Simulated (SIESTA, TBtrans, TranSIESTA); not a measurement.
## two Li(110) faces with their outer planes 2.6 Å apart: electron transport, first of a series

How does the conductance change along a series of junctions, the first being two Li(110) faces with their outer planes 2.6 Å apart? The current runs along the third cell vector; the first and last atoms are layers of the leads.

Main program and level: SIESTA 5.4.2, TranSIESTA 5.4.2 and TBtrans 5.4.2; PBE, numerical atomic orbitals (SZP), PseudoDojo norm-conserving files converted to PSML; Green functions with half-infinite leads, in the first sound run; inputs show where later runs differ.

### 1. Set-up

The cell holds 12 atoms: 12 Li. Its edges and angles: a = 3.440 Å, b = 2.979 Å, c = 29.357 Å, α = 90.0°, β = 90.0°, γ = 54.7°. Regions: left electrode layer, 4 atoms (4 Li); scattering region, 4 atoms (4 Li); right electrode layer, 4 atoms (4 Li). The structure's axis is c.

Structure file:

```
Li
1.0
     3.44000    0.00000    0.00000
     1.72000    2.43245    0.00000
     0.00000    0.00000   29.35692
Li
12
Cartesian
  0.0000 0.0000 1.2162
  1.7200 0.0000 3.6487
  0.0000 0.0000 6.0811
  1.7200 0.0000 8.5136
  0.0000 0.0000 10.9460
  1.7200 0.0000 13.3785
  0.0000 0.0000 15.9785
  1.7200 0.0000 18.4109
  0.0000 0.0000 20.8434
  1.7200 0.0000 23.2758
  0.0000 0.0000 25.7082
  1.7200 0.0000 28.1407
```

### 2. One principal layer of the lead

First the electrode alone: a periodic run of one principal layer, saved for the self-energies. Its Fermi level is the reference for all that follows.

The input, ELEC.fdf:

```
SystemLabel ELEC
NumberOfAtoms 4
NumberOfSpecies 1
%block ChemicalSpeciesLabel
  1 3 Li
%endblock ChemicalSpeciesLabel
LatticeConstant 1.0 Ang
%block LatticeVectors
  3.440000 0.000000 0.000000
  1.720000 2.432447 0.000000
  0.000000 0.000000 9.729789
%endblock LatticeVectors
AtomicCoordinatesFormat Ang
%block AtomicCoordinatesAndAtomicSpecies
  0.000000 0.000000 1.216224 1
  1.720000 0.000000 3.648671 1
  0.000000 0.000000 6.081118 1
  1.720000 0.000000 8.513566 1
%endblock AtomicCoordinatesAndAtomicSpecies
XC.Functional GGA
XC.Authors PBE
PAO.BasisSize SZP
PAO.EnergyShift 0.01 Ry
PAO.SplitNorm 0.15
Mesh.Cutoff 300 Ry
ElectronicTemperature 300 K
Spin non-polarized
MaxSCFIterations 200
SCF.MustConverge true
SCF.DM.Tolerance 0.0001
SCF.H.Tolerance 0.001 eV
SCF.Mixer.Method Pulay
SCF.Mixer.Weight 0.05
SCF.Mixer.History 10
WriteMullikenPop 1
PAO.Polarization.NonPerturbative true
%block kgrid.MonkhorstPack
  8 0 0 0.0
  0 10 0 0.0
  0 0 10 0.0
%endblock kgrid.MonkhorstPack
Diag.ParallelOverK true
TS.HS.Save true
```

The run is started by

```bash
OMP_NUM_THREADS=1 mpirun -n 4 siesta ELEC.fdf > s0.lead.out
```

What it wrote:

```text
[set-up: chosen lines alone; mixer, timer, moment and ruler lines and repeats of a warning are left out throughout]
                           *  WELCOME TO SIESTA  *
reinit: Reading from file ELEC.fdf
reinit: System Label: ELEC
Semicore shell(s) with  2 electrons included in the valence for Li
%block PAO.Basis                 # Define Basis set
# WARNING: This information might be incomplete!
Li                    3                    # Species label, number of l-shells
 n=1   0   1                         # n, l, Nzeta
   2.447
   1.000
 n=2   0   1                         # n, l, Nzeta
   8.986
   1.000
 n=2   1   1                         # n, l, Nzeta
   8.986
   1.000
%endblock PAO.Basis
siesta: System type = bulk
initatomlists: Number of atoms, orbitals, and projectors:      4    20    32
redata: Spin configuration                          = none
redata: Mesh Cutoff                                 =   300.0000 Ry
redata: Max. number of SCF Iter                     =      200
Total number of electrons:    12.000000
siesta: k-grid: Number of k-points = 449
Attempting to read DM from file... Failed...
InitMesh: MESH = 30 x 30 x 108 = 97200
InitMesh: Mesh cutoff (required, used) =   300.000   315.296 Ry
[...]
iscf     Eharris(eV)        E_KS(eV)     FreeEng(eV)     dDmax    Ef(eV) dHmax(eV)
   scf:    1     -775.229406     -783.285992     -783.290413  0.929727 -6.032713  0.266340
   scf:    2     -783.286018     -783.286005     -783.290425  0.000080 -6.033353  0.252769
   scf:    3     -783.286262     -783.286135     -783.290528  0.001485 -6.045282  0.000057
   scf:    4     -783.286135     -783.286135     -783.290528  0.000001 -6.045286  0.000075
SCF Convergence by DM+H criterion
max |DM_out - DM_in|         :     0.0000009694
max |H_out - H_in|      (eV) :     0.0000747444
SCF cycle converged after 4 iterations
[...]
siesta: E_KS(eV) =             -783.2861
[...]
Max    0.000001    constrained
[...]
siesta: Final energy (eV):
siesta:  Band Struct. =    -449.800989
siesta:       Kinetic =     571.773589
siesta:       Hartree =     196.359969
siesta:         Edftu =       0.000000
siesta:       Eso     =       0.000000
siesta:    Ext. field =       0.000000
siesta:         Exch. =    -172.067176
siesta:         Corr. =     -10.062480
siesta:     Bulk bias =       0.000000
siesta:   Exch.-corr. =    -182.129656
siesta:  Ion-electron =   -1180.135955
siesta:       Ion-ion =    -189.154082
siesta:       Ekinion =       0.000000
siesta: D3 dispersion =       0.000000
siesta:         Total =    -783.286135
siesta:         Fermi =      -6.045286
[...]
WARNING: BASIS_ENTHALPY and BASIS_HARRIS_ENTHALPY files are deprecated. They will be removed in future releases.
[...]
Mulliken Atomic Populations:
Atom #   charge [q] valence [e]  Species
     1    -0.000000    3.000000  Li
     2    -0.000000    3.000000  Li
     3     0.000000    3.000000  Li
     4     0.000000    3.000000  Li
--------------------
 Total     0.000000
[...]
Job completed
Job completed
```

Run time: 3 s. Hardware: 4 MPI ranks of Arm Neoverse V1, shared host; peak memory 0.68 GiB.

This step gave:

* free energy: -783.2905 eV
* Fermi energy: -6.045 eV
* orbitals: 20
* largest coupling past the next principal layer: 0 eV

SIESTA lists orbital radii in bohr. The longest on the lead's atoms, 8.99 bohr, is 4.76 Å, so two such orbitals overlap up to 9.51 Å; the nearest atoms of layers two apart are 12.28 Å apart. The projectors of the pseudopotentials let the Hamiltonian reach a little farther than the overlap.

A principal layer may touch only the next one. The stored Hamiltonian has no element past the next layer.

### 3. The junction at zero bias, case gap 2.6 Å

This step: PBE, numerical atomic orbitals (SZP), PseudoDojo norm-conserving files converted to PSML; open system by non-equilibrium Green functions (TranSIESTA 5.4.2).

The scattering region is made self-consistent with the leads attached; the density comes from a contour in the complex plane, and the charge is free to flow in or out.

The input, DEV.fdf:

```
SystemLabel DEV
NumberOfAtoms 12
NumberOfSpecies 1
%block ChemicalSpeciesLabel
  1 3 Li
%endblock ChemicalSpeciesLabel
LatticeConstant 1.0 Ang
%block LatticeVectors
  3.440000 0.000000 0.000000
  1.720000 2.432447 0.000000
  0.000000 0.000000 29.356921
%endblock LatticeVectors
AtomicCoordinatesFormat Ang
%block AtomicCoordinatesAndAtomicSpecies
  0.000000 0.000000 1.216224 1
  1.720000 0.000000 3.648671 1
  0.000000 0.000000 6.081118 1
  1.720000 0.000000 8.513566 1
  0.000000 0.000000 10.946013 1
  1.720000 0.000000 13.378460 1
  0.000000 0.000000 15.978460 1
  1.720000 0.000000 18.410908 1
  0.000000 0.000000 20.843355 1
  1.720000 0.000000 23.275802 1
  0.000000 0.000000 25.708250 1
  1.720000 0.000000 28.140697 1
%endblock AtomicCoordinatesAndAtomicSpecies
XC.Functional GGA
XC.Authors PBE
PAO.BasisSize SZP
PAO.EnergyShift 0.01 Ry
PAO.SplitNorm 0.15
Mesh.Cutoff 300 Ry
ElectronicTemperature 300 K
Spin non-polarized
MaxSCFIterations 200
SCF.MustConverge true
SCF.DM.Tolerance 0.002
SCF.H.Tolerance 0.03 eV
TS.SCF.DM.Tolerance 0.0001
TS.SCF.H.Tolerance 2.205e-04 Ry
SCF.Mixer.Method Pulay
SCF.Mixer.Weight 0.05
SCF.Mixer.History 10
WriteMullikenPop 1
PAO.Polarization.NonPerturbative true
%block kgrid.MonkhorstPack
  8 0 0 0.0
  0 10 0 0.0
  0 0 2 0.0
%endblock kgrid.MonkhorstPack
%block TS.Elecs
  Left
  Right
%endblock TS.Elecs
%block TS.Elec.Left
  HS ELEC.TSHS
  chemical-potential Left
  semi-inf-direction -A3
  electrode-position 1
  bulk true
  Eta 0.0001 eV
  Out-of-core true
  tbt.Out-of-core false
%endblock TS.Elec.Left
%block TS.Elec.Right
  HS ELEC.TSHS
  chemical-potential Right
  semi-inf-direction +A3
  electrode-position end -1
  bulk true
  Eta 0.0001 eV
  Out-of-core true
  tbt.Out-of-core false
%endblock TS.Elec.Right
%block TS.ChemPots
  Left
  Right
%endblock TS.ChemPots
%block TS.ChemPot.Left
  mu V/2
  contour.eq
    begin
      C-Left
      T-Left
    end
%endblock TS.ChemPot.Left
%block TS.Contour.C-Left
  part circle
  from -70.0 eV + V/2 to -10 kT + V/2
  points 40
  method g-legendre
%endblock TS.Contour.C-Left
%block TS.Contour.T-Left
  part tail
  from prev to inf
  points 10
  method g-fermi
%endblock TS.Contour.T-Left
%block TS.ChemPot.Right
  mu -V/2
  contour.eq
    begin
      C-Right
      T-Right
    end
%endblock TS.ChemPot.Right
%block TS.Contour.C-Right
  part circle
  from -70.0 eV - V/2 to -10 kT - V/2
  points 40
  method g-legendre
%endblock TS.Contour.C-Right
%block TS.Contour.T-Right
  part tail
  from prev to inf
  points 10
  method g-fermi
%endblock TS.Contour.T-Right
TS.Elecs.Neglect.Principal true
TS.Contours.Eq.Pole 2.5 eV
%block TS.Contours.nEq
  neq
%endblock TS.Contours.nEq
%block TS.Contour.nEq.neq
  part line
  from -|V|/2 - 5 kT to |V|/2 + 5 kT
  delta 0.02 eV
  method mid-rule
%endblock TS.Contour.nEq.neq
Diag.ParallelOverK true
SaveElectrostaticPotential true
DM.UseSaveDM true
SolutionMethod transiesta
TS.Voltage 0 eV
TS.SCF.dQ.Converge false
TS.Contours.nEq.Eta 0.005 eV
```

The run is started by

```bash
OMP_NUM_THREADS=1 mpirun -n 4 siesta DEV.fdf > s0.scf0.out
```

What it wrote:

```text
[set-up: chosen lines alone; mixer, timer, moment and ruler lines and repeats of a warning are left out throughout]
                           *  WELCOME TO SIESTA  *
reinit: Reading from file DEV.fdf
reinit: System Label: DEV
Semicore shell(s) with  2 electrons included in the valence for Li
# WARNING: This information might be incomplete!
siesta: System type = bulk
initatomlists: Number of atoms, orbitals, and projectors:     12    60    96
redata: Spin configuration                          = none
redata: Mesh Cutoff                                 =   300.0000 Ry
redata: Max. number of SCF Iter                     =      200
Total number of electrons:    36.000000
siesta: k-grid: Number of k-points = 93
Electrode: Left has very few k-points in the semi-infinite direction, at least 20 is recommended.
ts: Voltage                                         =    0.0000 Volts
ts: Electronic temperature                          =  300.000000 K
ts: Solution method                                 =    BTD
ts:           >> Electrodes <<
ts: >> Left
ts:   Semi-infinite direction for electrode         = negative wrt. E3
ts:   Chemical shift                                =    0.000000 eV
ts:   Electronic temperature                        =  300.000000 K
ts:   Bulk H, S in electrode region                 =    T
ts: >> Right
ts:   Semi-infinite direction for electrode         = positive wrt. E3
ts:   Chemical shift                                =    0.000000 eV
ts:   Electronic temperature                        =  300.000000 K
ts:   Bulk H, S in electrode region                 =    T
ts:            >> Residual contour <<
ts:    Number of poles                              =   16
ts:          >> Equilibrium contour <<
 Left principal cell is perfect!
 Right principal cell is perfect!
Attempting to read DM, EDM from TSDE file... Failed...
Attempting to read DM from file... Failed...
transiesta: Initialization run using siesta
InitMesh: MESH = 30 x 30 x 320 = 288000
InitMesh: Mesh cutoff (required, used) =   300.000   315.296 Ry
[...]
iscf     Eharris(eV)        E_KS(eV)     FreeEng(eV)     dDmax    Ef(eV) dHmax(eV)
   scf:    1    -2325.276659    -2349.612240    -2349.626832  0.930377 -6.015806  7.544548
   scf:    2    -2341.855328    -2347.600533    -2347.614543  0.011171 -6.166166 23.124004
   scf:    3    -2350.152994    -2349.836987    -2349.851712  0.006312 -6.038073  1.482237
   scf:    4    -2349.841554    -2349.850304    -2349.865016  0.001383 -6.031621  1.067764
   scf:    5    -2349.853148    -2349.854453    -2349.869185  0.001095 -6.047458  0.307217
   scf:    6    -2349.820422    -2349.845118    -2349.859834  0.001299 -6.033161  1.663214
   scf:    7    -2349.722540    -2349.822950    -2349.837682  0.002376 -6.079255  2.579891
   scf:    8    -2349.608831    -2349.730704    -2349.745358  0.001307 -6.113649  5.131740
   scf:    9    -2349.536514    -2349.801837    -2349.816450  0.005037 -6.034697  3.307475
   scf:   10    -2349.842834    -2349.838467    -2349.853150  0.001637 -6.064404  1.931259
   scf:   11    -2349.835772    -2349.851528    -2349.866235  0.000942 -6.081973  0.858533
   scf:   12    -2349.847320    -2349.849744    -2349.864453  0.000205 -6.082976  1.145984
   scf:   13    -2349.856207    -2349.855681    -2349.870382  0.000588 -6.072682  0.043157
   scf:   14    -2349.855691    -2349.855690    -2349.870391  0.000033 -6.072232  0.000595
SCF Convergence by DM+H criterion
max |DM_out - DM_in|         :     0.0000328969
max |H_out - H_in|      (eV) :     0.0005954152
SCF cycle converged after 14 iterations
[...]
*  WELCOME TO TRANSIESTA  *
[...]
transiesta: Charge distribution, target =     36.00000
Total charge                  [Q]  :     36.00000
Device                        [D]  :     11.58018
Left                          [E1] :    11.57760
Left                 / device [C1] :     0.42104
Right                         [E2] :    11.57760
Right                / device [C2] :     0.42104
Other                         [O]  :      0.42254
Excess charge                [dQ]  :  1.13687E-13
ts-q:         D        E1        C1        E2        C2         dQ
ts-q:    11.550    11.578     0.419    11.578     0.419 -0.352E-01
[...]
iscf     Eharris(eV)        E_KS(eV)     FreeEng(eV)     dDmax    Ef(eV) dHmax(eV)
ts-scf:    1    -2472.779623    -2473.057226    -2473.057226  0.001545 -6.072232  1.530572
ts-q:    11.766    11.578     0.436    11.578     0.436  0.215E+00
ts-scf:    2    -2474.679088    -2474.614810    -2474.614810  0.011581 -6.072232  8.321159
ts-q:    11.582    11.578     0.421    11.578     0.421  0.140E-02
ts-scf:    3    -2471.728692    -2473.329521    -2473.329521  0.010170 -6.072232  0.034391
ts-q:    11.582    11.578     0.420    11.578     0.420 -0.463E-04
ts-scf:    4    -2473.296410    -2473.313010    -2473.313010  0.000142 -6.072232  0.006240
ts-q:    11.583    11.578     0.421    11.578     0.421  0.152E-02
ts-scf:    5    -2473.342782    -2473.327887    -2473.327887  0.000181 -6.072232  0.044344
ts-q:    11.583    11.578     0.420    11.578     0.420  0.139E-02
ts-scf:    6    -2473.324075    -2473.325983    -2473.325983  0.000025 -6.072232  0.035085
ts-q:    11.582    11.578     0.420    11.578     0.420  0.493E-03
ts-scf:    7    -2473.307154    -2473.316592    -2473.316592  0.000086 -6.072232  0.012370
ts-q:    11.582    11.578     0.420    11.578     0.420 -0.756E-03
ts-scf:    8    -2473.291460    -2473.304070    -2473.304070  0.000117 -6.072232  0.019425
mix: Pulay -- inversion failed, > SVD [rank/size] 4 / 7
ts-q:    11.582    11.578     0.420    11.578     0.420  0.134E-03
ts-scf:    9    -2473.322911    -2473.313472    -2473.313472  0.000086 -6.072232  0.003537
ts-q:    11.582    11.578     0.420    11.578     0.420 -0.277E-04
ts-scf:   10    -2473.310101    -2473.311791    -2473.311791  0.000015 -6.072232  0.000761
SCF Convergence by DM+H criterion
max |DM_out - DM_in|         :     0.0000154776
max |H_out - H_in|      (eV) :     0.0007612245
     Q(TS) - Q(dev)          :    -0.0000277053
SCF cycle converged after 10 iterations
[...]
siesta: E_KS(eV) =            -2349.8710
[...]
Max    0.111940    constrained
[...]
Max    0.111940    constrained
[...]
transiesta: Charge distribution, target =     36.00000
Total charge                  [Q]  :     35.99997
Device                        [D]  :     11.58201
Left                          [E1] :    11.57760
Left                 / device [C1] :     0.42011
Right                         [E2] :    11.57760
Right                / device [C2] :     0.42011
Other                         [O]  :      0.42254
Excess charge                [dQ]  : -2.77053E-05
[...]
siesta: Final energy (eV):
siesta:  Band Struct. =   -1350.702869
siesta:       Kinetic =    1714.776199
siesta:       Hartree =     588.940123
siesta:         Edftu =       0.000000
siesta:       Eso     =       0.000000
siesta:    Ext. field =       0.000000
siesta:         Exch. =    -516.060690
siesta:         Corr. =     -30.175215
siesta:     Bulk bias =       0.000000
siesta:   Exch.-corr. =    -546.235905
siesta:  Ion-electron =   -3541.081991
siesta:       Ion-ion =    -566.269389
siesta:       Ekinion =       0.000000
siesta: D3 dispersion =       0.000000
siesta:         Total =   -2349.870963
ts:         E-dN  =       0.000000
ts:     Band Stru =    -450.359338
ts:       Kinetic =     572.310576
ts:      Ion-elec =   -2522.057195
ts:         Total =   -2473.311791
siesta:         Fermi =      -6.072232
siesta: Atomic forces (eV/Ang):
siesta:      1   -0.000000   -0.000000    0.001783
siesta:      2    0.000000    0.000000   -0.000834
siesta:      3   -0.000000   -0.000000    0.003872
siesta:      4    0.000000    0.000000    0.001430
siesta:      5    0.000000   -0.000000   -0.008861
siesta:      6    0.000000   -0.000000    0.111940
siesta:      7   -0.000000    0.000000   -0.111931
siesta:      8   -0.000000    0.000000    0.008855
siesta:      9   -0.000000   -0.000000   -0.001426
siesta:     10    0.000000    0.000000   -0.003865
siesta:     11   -0.000000   -0.000000    0.000828
siesta:     12   -0.000000   -0.000000   -0.001790
siesta: ----------------------------------------
siesta:    Tot   -0.000000    0.000000    0.000001
[...]
WARNING: BASIS_ENTHALPY and BASIS_HARRIS_ENTHALPY files are deprecated. They will be removed in future releases.
[...]
Mulliken Atomic Populations:
Atom #   charge [q] valence [e]  Species
     1    -0.000031    3.000031  Li
     2     0.000031    2.999969  Li
     3    -0.000367    3.000367  Li
     4     0.001443    2.998557  Li
     5     0.002790    2.997210  Li
     6    -0.003852    3.003852  Li
     7    -0.003855    3.003855  Li
     8     0.002792    2.997208  Li
     9     0.001441    2.998559  Li
    10    -0.000367    3.000367  Li
    11     0.000033    2.999967  Li
    12    -0.000030    3.000030  Li
--------------------
 Total     0.000028
[...]
Job completed
Job completed
```

Elapsed: 19 s, on 4 MPI ranks; peak memory 0.81 GiB.

Numbers from this step:

| Item | Value |
| --- | --- |
| orbitals | 60 |
| excess charge of the open region | -2.77e-5 e |

The open region is not held to a fixed charge; it ends 2.8e-5 electron under neutrality, which is small.

(Part 1 of 3 ends here.)

[Logs are printed without paths, hosts, clocks, repeated set-up lines and the standing remarks that a program may print on its own settings, such as how far it seeks lower states.]

[Hosts, paths, dates, database ids (printed as entryN), source tags and the programs' standing remarks are cut or masked in the printed files.]

[The hand estimate by Mott's formula is printed only where it lies within 25 % of the full integral.]
